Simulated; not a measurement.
# La on Au(100): change of the work function, part 2 of 5

Aim: the work function of Au(100) at several coverages of La (hollow site), and the dipole that each adsorbate carries.

Plane-wave DFT, LDA, built-in PAW.

So far, work function, upper face (eV): step 2 (the clean slab) 5.42.

**3. The covered slab, coverage 0.25 ML**

System of this step: La/Au(100). The cell holds 17 atoms: 16 Au and 1 La. Cell: a = 5.770 Å, b = 5.770 Å, c = 26.956 Å, α = 90.0°, β = 90.0°, γ = 90.0°. Vacuum lies along c.

The clean slab as it ended is repeated in the plane and the adsorbate is set on one face; the cell's size fixes the coverage, and the k-mesh shrinks with it to keep the sampling density about even. Adsorbate and upper layers relax, since the dipole depends on the height.

input.yaml reads:

```yaml
crystal:
  lattice:
    - [5.7699913344, 0.0, 0.0]
    - [0.0, 5.7699913344, 0.0]
    - [0.0, 0.0, 26.9558748556]
  atoms:
    - { symbol: Au, position: [0.25, 0.25, 0.3338789799] }
    - { symbol: Au, position: [0.0, 0.0, 0.4095582154] }
    - { symbol: Au, position: [0.25, 0.25, 0.4834131975] }
    - { symbol: Au, position: [0.0, 0.0, 0.556014038] }
    - { symbol: Au, position: [0.25, 0.75, 0.3338789799] }
    - { symbol: Au, position: [0.0, 0.5, 0.4095582154] }
    - { symbol: Au, position: [0.25, 0.75, 0.4834131975] }
    - { symbol: Au, position: [0.0, 0.5, 0.556014038] }
    - { symbol: Au, position: [0.75, 0.25, 0.3338789799] }
    - { symbol: Au, position: [0.5, 0.0, 0.4095582154] }
    - { symbol: Au, position: [0.75, 0.25, 0.4834131975] }
    - { symbol: Au, position: [0.5, 0.0, 0.556014038] }
    - { symbol: Au, position: [0.75, 0.75, 0.3338789799] }
    - { symbol: Au, position: [0.5, 0.5, 0.4095582154] }
    - { symbol: Au, position: [0.75, 0.75, 0.4834131975] }
    - { symbol: Au, position: [0.5, 0.5, 0.556014038] }
    - { symbol: La, position: [0.25, 0.25, 0.6661210201] }
kpoints:
  mp_grid: { grid: [5, 5, 1] }
hamiltonian:
  xc: lda
scf:
  occupations: { method: fermi_dirac, width: 0.1 }
  convergence: { dr2_threshold: 1.0e-08 }
efield:
  axis: 3
  dipole_correction: true
  ramp_position: 0.97
  ramp_width: 0.06
relax:
  f_tol: 0.02
  max_steps: 60
  constraints: [{ sites: [0, 1, 4, 5, 8, 9, 12, 13] }]
output:
  bader: true
  dos: { projected: true, e_range: [-8, 4] }
  write_potential: true
  write_density: true
  volumetric_format: npy
  elf: true
```

Command:

```
$ dft run input.yaml --threads 4 --pin off --max-ram 12288MiB --backend cpu --events-out ev --progress --plain --runs-dir out
```

Numbers of over 12 decimals in the logs are rounded to 6 here.

The log of the run:

```text
La: projections on atomic orbitals take those of the free atom [Kr 4d10] 4f0 5s2 5p6 5d1 6s2, of charge +0.00 (hamiltonian.pseudopotentials.projection_atoms); the dataset's partial waves leave at most 1.9e-5 of an orbital's norm unspanned inside its sphere
[...]
Crystal: 17 atoms, lattice volume = 897.437 Å³
Basis set: ecut = 420 eV, 17583 PW (Γ)
Bands: 189, of which v1, the nominal top of the filled ones, is band 158 counted from 1 (157 counted from 0)
Symmetry: 8 space group operations
[...]
k-points: 6 of 25
[...]
SCF iter   1: F=—  HF=-211909.277568 eV  |F-HF|=—  |Δ(HF+E_count)|=         —  Δρ=4.19e-2  dr2=5.18e1  ethr=1.77e-3  p=0.521 e·Å  D=1.05e-1 V/Å  ΔV_dip=-2.83 eV  dr2_dipole=1.09e1  V_vac-E_F(+/−)=2.58/5.41 eV  ⟨swp⟩=8.0  Hψ=4546  notcnv=0  defer=18
[...]
SCF iter  13: F=-211908.636935 eV  HF=-211908.636935 eV  |F-HF|=2.33e-9  |Δ(HF+E_count)|=   2.79e-9  Δρ=3.54e-7  dr2=6.16e-9  ethr=3.17e-12  p=0.488 e·Å  D=9.83e-2 V/Å  ΔV_dip=-2.65 eV  dr2_dipole=2.32e-10  V_vac-E_F(+/−)=2.83/5.48 eV  ⟨swp⟩=16.8  Hψ=8275  notcnv=0
SCF 1 converged in 13 iterations: F = -211908.636935 eV  dr2 = 6.16e-9
[...]
relax step   1: F+E_penalty+E_count = -211908.63693451 eV  Δ(F+E_penalty+E_count) = +0.000e0 eV  max|allowed force component| = 2.721e0 eV/Å  Δτ_max = 0.0000 Å  (13 SCF iters, accepted)
[...]
SCF iter  11: F=-211909.361277 eV  HF=-211909.361277 eV  |F-HF|=1.40e-9  |Δ(HF+E_count)|=   6.26e-9  Δρ=6.99e-7  dr2=9.84e-9  ethr=3.17e-12  p=0.512 e·Å  D=1.03e-1 V/Å  ΔV_dip=-2.79 eV  dr2_dipole=3.23e-10  V_vac-E_F(+/−)=2.69/5.48 eV  ⟨swp⟩=15.8  Hψ=9054  notcnv=0
SCF 2 converged in 11 iterations: F = -211909.361277 eV  dr2 = 9.84e-9
[...]
relax step   2: F+E_penalty+E_count = -211909.36127681 eV  Δ(F+E_penalty+E_count) = -7.243e-1 eV  max|allowed force component| = 2.913e0 eV/Å  Δτ_max = 0.1995 Å  (11 SCF iters, accepted)
SCF iter   1: F=—  HF=-211910.058812 eV  |F-HF|=—  |Δ(HF+E_count)|=         —  Δρ=2.78e-3  dr2=2.02e-1  ethr=6.69e-4  p=0.512 e·Å  D=1.03e-1 V/Å  ΔV_dip=-2.79 eV  dr2_dipole=5.93e-2  V_vac-E_F(+/−)=2.69/5.48 eV  ⟨swp⟩=5.3  Hψ=2701  notcnv=0  defer=30
[...]
SCF iter  11: F=-211910.031633 eV  HF=-211910.031633 eV  |F-HF|=5.82e-10  |Δ(HF+E_count)|=   1.60e-9  Δρ=4.82e-7  dr2=4.26e-9  ethr=3.17e-12  p=0.542 e·Å  D=1.09e-1 V/Å  ΔV_dip=-2.95 eV  dr2_dipole=8.35e-11  V_vac-E_F(+/−)=2.53/5.48 eV  ⟨swp⟩=15.2  Hψ=8483  notcnv=0
SCF 3 converged in 11 iterations: F = -211910.031633 eV  dr2 = 4.26e-9
relax step   3: F+E_penalty+E_count = -211910.03163328 eV  Δ(F+E_penalty+E_count) = -6.704e-1 eV  max|allowed force component| = 2.781e0 eV/Å  Δτ_max = 0.1950 Å  (11 SCF iters, accepted)
[...]
relax step   4: F+E_penalty+E_count = -211910.58151206 eV  Δ(F+E_penalty+E_count) = -5.499e-1 eV  max|allowed force component| = 2.124e0 eV/Å  Δτ_max = 0.1953 Å  (11 SCF iters, accepted)
[...]
relax step   5: F+E_penalty+E_count = -211910.92051860 eV  Δ(F+E_penalty+E_count) = -3.390e-1 eV  max|allowed force component| = 8.414e-1 eV/Å  Δτ_max = 0.1975 Å  (10 SCF iters, accepted)
[...]
relax step   6: F+E_penalty+E_count = -211911.05256940 eV  Δ(F+E_penalty+E_count) = -1.321e-1 eV  max|allowed force component| = 1.992e-1 eV/Å  Δτ_max = 0.1952 Å  (10 SCF iters, accepted)
[...]
relax step   7: F+E_penalty+E_count = -211911.07546746 eV  Δ(F+E_penalty+E_count) = -2.290e-2 eV  max|allowed force component| = 6.123e-2 eV/Å  Δτ_max = 0.0637 Å  (9 SCF iters, accepted)
[...]
relax step   8: F+E_penalty+E_count = -211911.01042601 eV  Δ(F+E_penalty+E_count) = +6.504e-2 eV  max|allowed force component| = 5.596e-1 eV/Å  Δτ_max = 0.0607 Å  (8 SCF iters, rejected (line search))
SCF iter   1: F=—  HF=-211911.085898 eV  |F-HF|=—  |Δ(HF+E_count)|=         —  Δρ=1.98e-3  dr2=3.70e-2  ethr=1.06e-4  p=0.595 e·Å  D=1.20e-1 V/Å  ΔV_dip=-3.24 eV  dr2_dipole=1.40e-3  V_vac-E_F(+/−)=2.26/5.49 eV  ⟨swp⟩=4.0  Hψ=2940  notcnv=0  defer=31
[...]
SCF iter   9: F=-211911.077518 eV  HF=-211911.077518 eV  |F-HF|=2.10e-9  |Δ(HF+E_count)|=  8.73e-11  Δρ=4.35e-7  dr2=3.36e-9  ethr=3.17e-12  p=0.596 e·Å  D=1.20e-1 V/Å  ΔV_dip=-3.24 eV  dr2_dipole=1.56e-9  V_vac-E_F(+/−)=2.25/5.49 eV  ⟨swp⟩=16.5  Hψ=8528  notcnv=0
SCF 9 converged in 9 iterations: F = -211911.077518 eV  dr2 = 3.36e-9
relax step   9: F+E_penalty+E_count = -211911.07751772 eV  Δ(F+E_penalty+E_count) = -2.050e-3 eV  max|allowed force component| = 1.394e-3 eV/Å  Δτ_max = 0.0195 Å  (9 SCF iters, accepted)
NSCF: frozen V_eff on 6 k-points
[...]
SCF converged after 9 iterations
Free energy (F): -211911.077518 eV
[...]
Internal energy: -211910.836379 eV  (E = F + TS)
E sigma→0 (E₀):  -211910.956948 eV
Entropy (-TS):   -0.241138 eV (-14.185 meV/atom)
Fermi energy:    4.150163 eV
Dipole field:    D = 0.120166 V/Å  (p = 0.595969 e·Å, saw-weighted, corrected)
Work function:   Φ+ = 2.2534 eV   Φ− = 5.4925 eV
[...]
--- Forces (eV/Å), atoms counted from 1 ---
  atom   1  Au     0.00000000     0.00000000     0.32402990
  atom   2  Au     0.17165693     0.17165693    -0.34320704
  atom   3  Au    -0.00000000     0.00000000    -0.00118715
  atom   4  Au    -0.00002891    -0.00002891     0.00097891
  atom   5  Au     0.00000000     0.00000000     0.38501631
  atom   6  Au     0.17165693    -0.17165693    -0.34320704
  atom   7  Au     0.00000000     0.00000000    -0.00018834
  atom   8  Au    -0.00002891     0.00002891     0.00097891
  atom   9  Au     0.00000000     0.00000000     0.38501631
  atom  10  Au    -0.17165693     0.17165693    -0.34320704
  atom  11  Au     0.00000000     0.00000000    -0.00018834
  atom  12  Au     0.00002891    -0.00002891     0.00097891
  atom  13  Au     0.00000000     0.00000000     0.27448874
  atom  14  Au    -0.17165693    -0.17165693    -0.34320704
  atom  15  Au     0.00000000     0.00000000     0.00139350
  atom  16  Au     0.00002891     0.00002891     0.00097891
  atom  17  La    -0.00000000     0.00000000     0.00074992
  max |Σ_I F_I| component: 2.18e-4 eV/Å
--- Band table (eV; the first three rows and the last of 6) ---
  k-point 0: bands = [... 154 lower, 3.5564, 3.5927, 3.9500, 3.9576, 4.2693, 4.2693, 4.6064, 4.7836, ... 27 higher]
  k-point 1: bands = [... 154 lower, 3.7141, 3.8499, 3.9037, 4.2517, 4.6052, 4.7049, 4.9049, 4.9240, ... 27 higher]
  k-point 2: bands = [... 154 lower, 4.1688, 4.1909, 4.2122, 4.5050, 4.5683, 4.8543, 4.9490, 4.9964, ... 27 higher]
  k-point 5: bands = [... 154 lower, 2.4693, 3.0185, 3.1781, 3.7461, 3.9570, 4.5680, 5.0662, 5.1339, ... 27 higher]
--- Relaxed structure (9 steps of the walk, 8 accepted, 0 SCFs on fresh bases) ---
  F+E_penalty+E_count = -211911.07751772 eV   max|allowed force component| = 1.394e-3 eV/Å
  atoms:
    - { symbol: Au, position: [0.25, 0.25, 0.333879] }
    - { symbol: Au, position: [0.0, 0.0, 0.409558] }
    - { symbol: Au, position: [0.25, 0.25, 0.486131] }
    - { symbol: Au, position: [-0.011392, -0.011392, 0.559571] }
    - { symbol: Au, position: [0.25, 0.75, 0.333879] }
    - { symbol: Au, position: [0.0, 0.5, 0.409558] }
    - { symbol: Au, position: [0.25, 0.75, 0.483618] }
    - { symbol: Au, position: [-0.011392, 0.511392, 0.559571] }
    - { symbol: Au, position: [0.75, 0.25, 0.333879] }
    - { symbol: Au, position: [0.5, 0.0, 0.409558] }
    - { symbol: Au, position: [0.75, 0.25, 0.483618] }
    - { symbol: Au, position: [0.511392, -0.011392, 0.559571] }
    - { symbol: Au, position: [0.75, 0.75, 0.333879] }
    - { symbol: Au, position: [0.5, 0.5, 0.409558] }
    - { symbol: Au, position: [0.75, 0.75, 0.480525] }
    - { symbol: Au, position: [0.511392, 0.511392, 0.559571] }
    - { symbol: La, position: [0.25, 0.25, 0.628031] }
--- Bader charges: 17 sites ---
  site symbol  charge [e]  shift [e]
     0     Au     -0.0514     0.0000
     1     Au      0.0388     0.0000
     2     Au     -0.0002     0.0000
     3     Au     -0.3186     0.0000
     4     Au     -0.0399     0.0000
     5     Au      0.0388     0.0000
     6     Au      0.0035     0.0000
     7     Au     -0.3186     0.0000
     8     Au     -0.0399     0.0000
     9     Au      0.0388     0.0000
    10     Au      0.0035     0.0000
    11     Au     -0.3187     0.0000
    12     Au     -0.0409     0.0000
    13     Au      0.0388     0.0000
    14     Au     -0.0357     0.0000
    15     Au     -0.3187     0.0000
    16     La      1.3202     0.0000
  estimated error of the sums over rays = 6.0e-4 e
```

Elapsed: 2.9 min, on 4 threads of Intel Xeon 6975P-C (Granite Rapids), shared host; peak memory 3.7 GiB.

Relaxation path:

```
step  energy less that of the first step (eV)  largest force component (eV/Å)
   1                                   0.0000                          2.7214
   2                                  -0.7243                          2.9130
   3                                  -1.3947                          2.7808
   4                                  -1.9446                          2.1235
   5                                  -2.2836                          0.8414
   6                                  -2.4156                          0.1992
   7                                  -2.4385                          0.0612
   8                                  -2.3735                          0.5596
   9                                  -2.4406                          0.0014
```

Relaxation step 8 was tried and not accepted.

Forces are held to the 8 operations that the run works with; a distortion that breaks them can't arise in this run.

The atoms that moved most (Å):

```
atom      dx      dy      dz  length
La17   0.000   0.000  -1.027   1.027
 Au4  -0.066  -0.066   0.096   0.134
Au12   0.066  -0.066   0.096   0.134
 Au8  -0.066   0.066   0.096   0.134
Au16   0.066   0.066   0.096   0.134
Au15   0.000   0.000  -0.078   0.078
 Au3   0.000   0.000   0.073   0.073
Au11   0.000   0.000   0.006   0.006
```

The relaxed structure:

```
Au La
1.0
     5.76999    0.00000    0.00000
     0.00000    5.76999    0.00000
     0.00000    0.00000   26.95587
Au La
16 1
Direct
  0.25000 0.25000 0.33388
  0.00000 0.00000 0.40956
  0.25000 0.25000 0.48613
  0.98861 0.98861 0.55957
  0.25000 0.75000 0.33388
  0.00000 0.50000 0.40956
  0.25000 0.75000 0.48362
  0.98861 0.51139 0.55957
  0.75000 0.25000 0.33388
  0.50000 0.00000 0.40956
  0.75000 0.25000 0.48362
  0.51139 0.98861 0.55957
  0.75000 0.75000 0.33388
  0.50000 0.50000 0.40956
  0.75000 0.75000 0.48053
  0.51139 0.51139 0.55957
  0.25000 0.25000 0.62803
```

This step gave:

```yaml
energy_at_zero_smearing: -211910.9569 eV
work_function_upper_face: 2.253 eV
work_function_lower_face: 5.493 eV
dipole_along_the_normal: 0.5960 e·Å
step_between_the_vacuum_levels: -3.239 eV
```

Running mean over 2.04 Å of the planar mean; the ramp of the sawtooth is left out. Table of electron's electrostatic potential energy less the Fermi level by z:

```
z (Å)  electron's electrostatic potential energy less the Fermi level (eV)
    4                                                                 5.49
    5                                                                 5.49
    6                                                                 5.46
    7                                                                 4.85
    8                                                                -1.62
    9                                                                -7.69
   10                                                                -8.28
   11                                                                -8.54
   12                                                                -8.94
   13                                                                -8.62
   14                                                                -8.54
   15                                                                -8.72
   16                                                                -5.91
   17                                                                -1.54
   18                                                               0.0467
   19                                                                 1.77
   20                                                                 2.15
   21                                                                 2.23
   22                                                                 2.25
   23                                                                 2.25
```

The density of states has structure finer than the step of the table below, so its rows give means over 0.5 eV, whole bins alone (the curve runs from -8 to 1.98 eV). Peaks (eV: height): -4.42: 61.3, -4.06: 92.6, -3.79: 61.2, -3.31: 61.9, -1.86: 74.2, 1.05: 135, 1.14: 75.2.

The density of states by energy, zero at the Fermi level; means over each step:

energy (eV), density of states (states/eV a cell) and a bar:
```
     -7.5          4 
     -7.0         12 ######
     -6.5         22 ###############
     -6.0         26 ##################
     -5.5         20 #############
     -5.0         31 ######################
     -4.5         41 ##############################
     -4.0         36 ##########################
     -3.5         34 ########################
     -3.0         34 ########################
     -2.5         34 ########################
     -2.0         32 #######################
     -1.5         10 #####
     -1.0          5 #
     -0.5          6 ##
      0.0          7 ##
      0.5          7 ###
      1.0         37 ###########################
      1.5         10 #####
```

Projected DOS per atom over height of the atomic layer and energy from the Fermi level. Layers: Au4 Au4 Au4 Au4 La from below.

Ten even steps from '0' (0.1 states/eV) to '9' (21.9 states/eV), each cell a mean:
```
00000
00006
00009
00000
00000
00000
00000
00000
01000
11000
10100
10000
00010
10010
01110
00010
00000
01000
00000
00000
00000
00000
```
Columns: height of the atomic layer (Å) from 9 to 16.9 (not evenly spaced); rows upwards: energy from the Fermi level (eV) from -7.96 to 1.95.

ELF in the ca plane at fractional y = 0.250, with atoms of Au and La within 0.2 Å of it. It is the smooth field of the valence electrons, not physical close to the nuclei.

Ten even steps from '0' (0.00) to '9' (0.84), each cell a mean:
```
23332222222223322222222100000011110000000000
34554321222245543222222110000000000000000000
46776421112357764211111110000000000000000000
56886521112468875211111100000000000000000000
46776421112357764211111110000000000000000000
34554321222245543222222110000000000000000000
23332222222223322222222100000011110000000000
22222222222222222222232123321011111100000000
33443222222233432222223589862111222110000000
45665321112346654222126888984111122110000000
46786421112357875321128722895211122210000000
46786421112357875321128722895211122210000000
45665321112346654222126888984111122110000000
33443222222233432222222589862111222110000000
22222222222222222222332123321011111100000000
```
Columns run along c (16.0 Å, from fractional 0.30 to 0.89 of the cell), rows up along a (5.8 Å). Atoms in or near the plane, at fractional coordinates: Au at (0.33, 0.25), Au at (0.49, 0.25), Au at (0.33, 0.75), Au at (0.48, 0.75), La at (0.63, 0.25).

Valence density in the ca plane at fractional y = 0.250, with atoms of Au and La within 0.2 Å of it. It is the smooth field of the valence electrons, not physical close to the nuclei.

Values in units of 1e0 e/Å³, 8 rows by 16 columns, each cell a mean:
```
0.7 1.0 0.2 0.2 0.7 1.1 0.2 0.2 0.1 0.0 0.0 0.0 0.0 0.0 0.0 0.0
4.5 6.9 0.3 0.2 4.1 7.3 0.3 0.1 0.0 0.0 0.0 0.0 0.0 0.0 0.0 0.0
3.3 5.1 0.3 0.2 3.0 5.4 0.3 0.1 0.0 0.0 0.0 0.0 0.0 0.0 0.0 0.0
0.3 0.5 0.2 0.2 0.3 0.5 0.2 0.2 0.1 0.1 0.0 0.0 0.0 0.0 0.0 0.0
0.6 1.0 0.2 0.2 0.6 1.1 0.2 0.2 0.6 0.6 0.1 0.0 0.0 0.0 0.0 0.0
4.6 7.0 0.3 0.1 3.5 8.0 0.4 0.2 1.3 1.5 0.2 0.0 0.0 0.0 0.0 0.0
3.3 5.1 0.3 0.2 2.5 5.8 0.4 0.2 1.2 1.4 0.2 0.0 0.0 0.0 0.0 0.0
0.3 0.5 0.2 0.2 0.3 0.5 0.2 0.2 0.3 0.3 0.0 0.0 0.0 0.0 0.0 0.0
```
Columns run along c (16.0 Å, from fractional 0.30 to 0.89 of the cell), rows up along a (5.8 Å). Atoms in or near the plane, at fractional coordinates: Au at (0.33, 0.25), Au at (0.49, 0.25), Au at (0.33, 0.75), Au at (0.48, 0.75), La at (0.63, 0.25).

Electrostatic potential energy in the ca plane at fractional y = 0.250, with atoms of Au and La within 0.2 Å of it. With pseudopotentials it is smooth inside the atoms' cores, unlike the true potential.

Ten even steps from '0' (-46 eV) to '9' (8 eV), each cell a mean:
```
99889999999998889999999999999999999999999999
86335899999863358999999999999999999999999999
61001699999720015999999999999999999999999999
50000599999610004899999999999999999999999999
72001699999720015999999999999999999999999999
86335899999864358999999999999999999999999999
99888999999998889999999999999999999999999999
99999999999999999999999888889999999999999999
98667999999986678999998644688999999999999999
83113799999851026999985200268999999999999999
61000599999720003899973043047899999999999999
61000599999720003899973043047899999999999999
83113799999851026999985100268999999999999999
98667999999987678999998645688999999999999999
99999999999999999999999888889999999999999999
```
Columns run along c (16.0 Å, from fractional 0.30 to 0.89 of the cell; values clipped at the 3rd and 97th percentile), rows up along a (5.8 Å). Atoms in or near the plane, at fractional coordinates: Au at (0.33, 0.25), Au at (0.49, 0.25), Au at (0.33, 0.75), Au at (0.48, 0.75), La at (0.63, 0.25).

The relaxation took 9 steps and lowered the energy by 2.4 eV; the largest force on the free atoms ends at 0.0014 eV/Å.

By hand: a sheet of dipoles makes a step −p/(ε₀A) in the electron's potential. With e/ε₀ = 180.95 V·Å, p = 0.5960 e·Å and A = 33.29 Å², that is −180.95 × (0.5960) / 33.29 = -3.239 eV, and the two vacuum levels of the run differ by -3.239 eV.

The covered face has 2.25 eV, -3.17 eV against the clean one; the bare back face has moved by +0.03 eV, a measure of how thin the slab is.

[end of part 2 of 5]

[Logs are printed without paths, hosts, clocks, repeated set-up lines and the standing remarks that a program may print on its own settings, such as how far it seeks lower states.]

[Hosts, paths, dates, database ids (printed as entryN), source tags and the programs' standing remarks are cut or masked in the printed files.]

[Maps of the electrostatic potential energy from the program leave out the sawtooth potential of an applied field or a dipole correction, so their vacuum need not be flat; planar profiles and work functions include it.]

[The density of states shown here was stored with 400 of the rows of the run's finer table, so its peaks can read low, often by over a quarter, or be missed, and its means over a window can be off by a tenth or more.]
